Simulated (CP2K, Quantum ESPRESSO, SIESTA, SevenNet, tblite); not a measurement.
# Bulk modulus two ways: random rock-salt alloy of NbC and TiC (64 atoms), QE, PBE

The cell holds 64 atoms (20 Nb, 32 C and 12 Ti). Recipe: rock-salt NbC, 2 x 2 x 2 conventional cells, 12 of 32 Nb sites given to Ti at random (x = 0.375), lattice by Vegard's rule (a = 4.417 Å); not relaxed, displaced by a Gaussian of 0.02 Å. Then the atoms were relaxed with SevenNet 0 in the fixed cell.

Calculated with Quantum ESPRESSO 7.5: PBE; plane waves, SSSP efficiency, 60/480 Ry; k-points Γ. The cell is scaled evenly by ±3 % in volume, and SevenNet 0 relaxes the atoms at each volume before the single point.

| volume (Å³/atom) | energy less the middle row's (meV/atom) | pressure (GPa) |
| --- | --- | --- |
| 10.447 | 13.796 | 11.600 |
| 10.770 | 0.000 | 1.984 |
| 11.094 | 4.030 | -6.243 |

**Question.** Find the bulk modulus at the middle volume from the pressures and from the energies, and check the printed pressure against the slope of the energy (1 meV/Å³ = 0.16022 GPa).

Worked:

The step is h = 0.3231 Å³. From pressures: B = −V dP/dV = 10.770 × (11.600 − (-6.243)) / (2 × 0.3231) = 297 GPa.

From energies: B = V d²E/dV² = 10.770 × (13.796 + (4.030)) / 0.3231² = 1839 meV/Å³ = 295 GPa.

Slope: P = −dE/dV = −(4.030 − (13.796)) / (2 × 0.3231) = 15.1 meV/Å³ = 2.42 GPa, against 1.98 GPa printed.

The two moduli agree within 1 %.

A central difference over ±3 % overstates P by about B(1 + B′)(0.03)²/6, some 0.22 GPa for B′ = 4. The atoms follow SevenNet 0, so this level's forces do work along the path, which enters the energies but not the printed pressures. A stress printed at a finite cutoff holds the number of plane waves fixed and tends to come out low, which is the sign found here.

Limits: three points, a static cell at zero temperature, the cell shape held; the modulus is that at 2.0 GPa, not at zero pressure.

Wall times in the study that this comes from, which may hold more runs than are used here (Ti3Nb5C8, 64 atoms), on shared hosts:

| program | run | level | k-mesh | hardware | runs | wall time |
| --- | --- | --- | --- | --- | --- | --- |
| Quantum ESPRESSO's pw.x | SCF | PBE | 1×1×1 | 2 MPI ranks of Intel Xeon Platinum 8488C (Sapphire Rapids) | 3 | 5.7 to 7.4 min each |

[Hosts, paths, dates, database ids (printed as entryN), source tags and the programs' standing remarks are cut or masked in the printed files.]
